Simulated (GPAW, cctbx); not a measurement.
# KCr3: deformation density and structure factors from DFT

Aim: compute the bonding part of the density of KCr3, find which reflections carry it, and see how it biases an ordinary refinement.

The cell comes from substitution in a known structure type and wasn't matched to any measured phase. All numbers below are calculated.

## 1. Relax the structure

The density hangs on the geometry, so cell and atoms are relaxed first, with the symmetry held. The cutoff is set higher than for the density because stress converges slowly with plane waves.

Settings: GPAW 26.7.0, PBE, 570 eV, 4×4×4 k-points, Fermi–Dirac width 0.1 eV, spin-polarised, BFGS to 0.03 eV/Å.

```text
cell
1.0
     4.563000000    0.000000000    0.000000000
     0.000000000    4.563000000    0.000000000
     0.000000000    0.000000000    4.563000000
Cr K
3 1
Direct
0.500000000 0.500000000 0.000000000
0.000000000 0.500000000 0.500000000
0.500000000 0.000000000 0.500000000
0.000000000 0.000000000 0.000000000
```

```console
$ OMP_NUM_THREADS=1 mpirun -n 4 gpaw python run.py > gpaw.log
```

```text
BFGS:    0      -22.815903        0.230016
BFGS:    1      -22.818130        0.220601
BFGS:    2      -22.849423        0.013570
cell  4.6555 4.6555 4.6555  90.00 90.00 90.00
volume 100.902 A^3, largest force 0.000 eV/A, largest stress 0.09 GPa
```

After 2 steps the volume has changed by +6.2 % and the energy by -0.034 eV; the largest stress left is 0.09 GPa. It took 30 s on 4 cores of Intel(R) Xeon(R) Platinum 8488C (Sapphire Rapids) (shared host), peak memory 0.95 GiB.

Relaxed structure: Pm-3m (no. 221), a = 4.6555 Å, b = 4.6555 Å, c = 4.6555 Å, α = 90.00°, β = 90.00°, γ = 90.00°.

```csv
atom,mult.,x,y,z
Cr1,3,1/2,1/2,0
K1,1,0,0,0
```

## 2. Density and charge transfer

X-rays see the whole electron density, so the PAW density is rebuilt with its core regions. Subtracting spherical free atoms from the same code cancels the cores and leaves the deformation density Δρ, the part due to bonding.

Settings: PBE, 450 eV, 5×5×5 k-points, Fermi–Dirac width 0.1 eV, spin-polarised; primitive cell of 4 atoms.

```console
$ OMP_NUM_THREADS=1 mpirun -n 4 gpaw python run.py > gpaw.log
```

```text
|iter:   1|       0s |  -23.328543 | -0.14 |       |  +9.0240|
|iter:   2|       0s |  -22.517279 | -1.54 | -0.44 |  +9.2552|
|iter:   3|       1s |  -22.417982 | -0.97 | -0.51 | +11.6336|
...
|iter:  12|       5s |  -22.829238c| -6.70 | -4.76c| +14.2470|
|iter:  13|       6s |  -22.829236c| -7.23 | -5.28c| +14.2469|
|iter:  14|       6s |  -22.829237c| -7.57c| -5.55c| +14.2470|
```

```text
grid (48, 48, 48)  electrons 91.000  moved by bonding 0.679 e
deformation density beyond 0.5 A of the nuclei: max 0.044, min -0.122 e/A^3
atom        x       y       z   Voronoi charge  moment
Cr1    0.5000  0.5000  0.0000     -0.010       3.75
Cr2    0.0000  0.5000  0.5000     -0.010       3.75
Cr3    0.5000  0.0000  0.5000     -0.010       3.75
K 4    0.0000  0.0000  0.0000      0.030       0.05
mean inner potential of superposed free atoms 14.036 V
total magnetic moment 14.247 muB
```

Deformation density in a plane through the shortest contact of the Cr atom at the origin, in 0.01 e/Å³ (clipped at ±99); x from -1.6 to 4.9 Å, y from 2.4 down to -2.4 Å:

```text
  1   1  -1  -3  -4  -1   0   1   1   0  -1  -4  -3  -1   1   1
  1   1   1   1   1   1   1   1   1   1   1   1   1   1   1   1
  1   1   1   2   2   2   1   1   1   1   2   2   2   1   1   1
  1   1   1   0   0   1   1   1   1   1   1   0   0   1   1   1
  1   1  -1  -4  -5  -1   0   1   1   0  -1  -5  -4  -1   1   1
  2   0  -4   8   .  -4  -1   2   2  -1  -4   .   8  -4   0   2
  2   0  -7   .   . -12  -2   2   2  -2 -12   .   .  -7   0   2
  2   0  -3  -6   .  -2  -1   1   1  -1  -2   .  -6  -3   0   2
  1   1   0  -4  -5  -2   0   1   1   0  -2  -5  -4   0   1   1
  1   1   1   0   0   0   1   1   1   1   0   0   0   1   1   1
  1   1   1   2   2   2   1   1   1   1   2   2   2   1   1   1
  1   1   1   1   1   1   1   1   1   1   1   1   1   1   1   1
  1   1   0  -2  -4  -2   0   1   1   0  -2  -4  -2   0   1   1
```

Atoms in or within 0.15 Å of the plane: Cr (0.0, 0.0), Cr (3.3, 0.0) Å. Dots mark points within about 0.45 Å of a nucleus; large values next to them are atomic features.

Cr gains most (-0.01 e) and K loses most (+0.03 e), as electronegativity suggests. Along the shortest contact from the Cr atom at the map's origin, Cr–Cr at 3.29 Å, Δρ is +0.02 e/Å³ at the midpoint: little piles up between the atoms, as is usual in a metallic crystal, which this run finds. At the midpoints of other shortest contacts it is 0.00 (Cr–K, 3.29 Å) e/Å³. Point values carry grid noise of about 0.01 e/Å³. The cell's moment is 14.25 μB; the largest inside an atomic sphere is 3.75 μB. The run needed 14 iterations, 13 s.

## 3. From the density to structure factors

The Fourier components of Δρ, added to those of the free atoms, give the static X-ray structure factors; the Mott–Bethe relation turns them into the Fourier components V of the potential that fast electrons feel.

```text
static structure factors of the conventional cell: F in electrons, V (Mott-Bethe) in volts
   h  k  l      d  |F| table  |F| free   |F| DFT   change   |V| free  |V| DFT  change %
   0  1  0  4.6555     5.017     4.938     4.924   -0.014     0.061    0.075     22.8
   0  1  1  3.2919     4.765     4.662     4.569   -0.093     0.166    0.212     27.5
   1  1  1  2.6879    70.405    70.060    69.645   -0.415     6.872    7.008      2.0
   0  2  0  2.3277    66.542    66.222    65.885   -0.337     6.099    6.182      1.4
   0  2  1  2.0820     4.346     4.246     4.139   -0.107     0.148    0.169     14.2
   1  2  1  1.9006     4.219     4.139     4.037   -0.102     0.141    0.158     11.8
   0  2  2  1.6460    55.427    55.347    55.316   -0.031     4.388    4.392      0.1
   1  2  2  1.5518     3.821     3.788     3.795    0.007     0.133    0.132     -0.6
   0  3  0  1.5518     3.821     3.788     3.720   -0.068     0.133    0.140      5.6
   0  3  1  1.4722     3.686     3.663     3.688    0.025     0.132    0.129     -1.9
   1  3  1  1.4037    49.817    49.841    49.858    0.017     3.684    3.682     -0.0
   2  2  2  1.3439    48.281    48.326    48.343    0.018     3.501    3.500     -0.0
   0  3  2  1.2912     3.284     3.280     3.279   -0.001     0.130    0.130      0.1
   1  3  2  1.2442     3.155     3.156     3.185    0.030     0.130    0.128     -1.6
```

The largest X-ray change is -0.41 e on 111, 0.6 % of |F|. For electrons V goes as (Z − F)/g², so a change of F counts against Z − F, which is small at low angle and wherever the atoms' terms cancel: |V| of 011 moves by +27.5 % (0.17 to 0.21 V) against -2.0 % in |F|. The tabulated Hartree–Fock atoms differ from the free DFT atoms by up to 0.34 e, so the choice of reference atom matters too.

## 4. Convergence

Cutoff and k-mesh: one is changed at a time, to find what the result needs.

| run | ΔF 111 (e) | ΔF 020 (e) | ΔF 021 (e) | q(Cr) (e) | moved (e) | time |
| --- | --- | --- | --- | --- | --- | --- |
| 450 eV 5×5×5 | -0.415 | -0.337 | -0.107 | -0.010 | 0.679 | 13 s |
| 250 eV 5×5×5 | -0.439 | -0.360 | -0.103 | -0.010 | 0.684 | 8.4 s |
| 350 eV 5×5×5 | -0.422 | -0.345 | -0.106 | -0.010 | 0.662 | 10 s |
| 750 eV 5×5×5 | -0.413 | -0.335 | -0.107 | -0.010 | 0.682 | 21 s |
| 450 eV 2×2×2 | -0.445 | -0.369 | -0.112 | -0.008 | 0.724 | 11 s |
| 450 eV 3×3×3 | -0.442 | -0.383 | -0.119 | -0.010 | 0.723 | 11 s |

Within 0.01 e of the base on all three: 350 eV 5×5×5 and 750 eV 5×5×5. The largest error, 0.046 e, comes with 450 eV 3×3×3. Times are from shared hosts.

## 5. What a spherical-atom refinement makes of it

Routine crystallography fits spherical atoms. To see the bias, intensities are simulated from tabulated atoms plus the DFT change ΔF, so that bonding alone can misfit (3406 reflections of the full sphere, merged to the counts below, to 0.5 Å, 1 % proportional noise plus counting noise, assumed isotropic U as listed, Δρ smeared by the mean U) and refined with cctbx over different ranges.

```
                    range  data      R1  GooF  U Cr1 (true 0.008)  U K1 (true 0.0086)  largest shift (Å)  Δρ max, min (e/Å³)
                 all data   119  0.0042  1.26              0.0080              0.0086             0.0000         0.16, -0.12
 low resolution, d > 0.84    33  0.0033  1.48              0.0077              0.0084             0.0000         0.06, -0.05
     high order, d < 0.75    75  0.0043  1.03              0.0080              0.0086             0.0000         0.13, -0.05
occupancies free, d > 0.7    51  0.0035  1.32              0.0078              0.0088             0.0000         0.05, -0.07
```

With all data GooF is 1.26, diluted by the many high-angle data; the misfit shows at low resolution; the top residual peak lies 2.33 Å from Cr and 2.33 Å from Cr. No U is off by more than 3 s.u. at low resolution. Symmetry fixes every coordinate, so the shifts are zero by construction. With Cr1 held at 1 and the scale free, the other occupancies refine to K1 1.005(0.002), within three s.u. of full.

## 6. Answer

Bonding moves 0.68 e in the primitive cell of KCr3 and changes the structure factors of the conventional cell in the table above by at most 0.41 e (111, 0.6 %), and among reflections above 2 % of the strongest by up to 2.5 % (021). The shortest bond, Cr–Cr, has Δρ = +0.02 e/Å³ at its midpoint, with no localised bond charge. Within 0.01 e of the base on all three: 350 eV 5×5×5 and 750 eV 5×5×5. The largest error, 0.046 e, comes with 450 eV 3×3×3. With all data GooF is 1.26, diluted by the many high-angle data. Limits: static density, frozen cores, no spin–orbit coupling; a ferromagnetic start is the only order tried, and the real ground state may be antiferromagnetic or insulating.

[Outputs are excerpts: Python notices, other lines and further rows are left out; steps that failed or that the build refused (PBEsol, TPSS) are not shown.]

[Logs are printed without paths, hosts, clocks, repeated set-up lines and the standing remarks that a program may print on its own settings, such as how far it seeks lower states.]
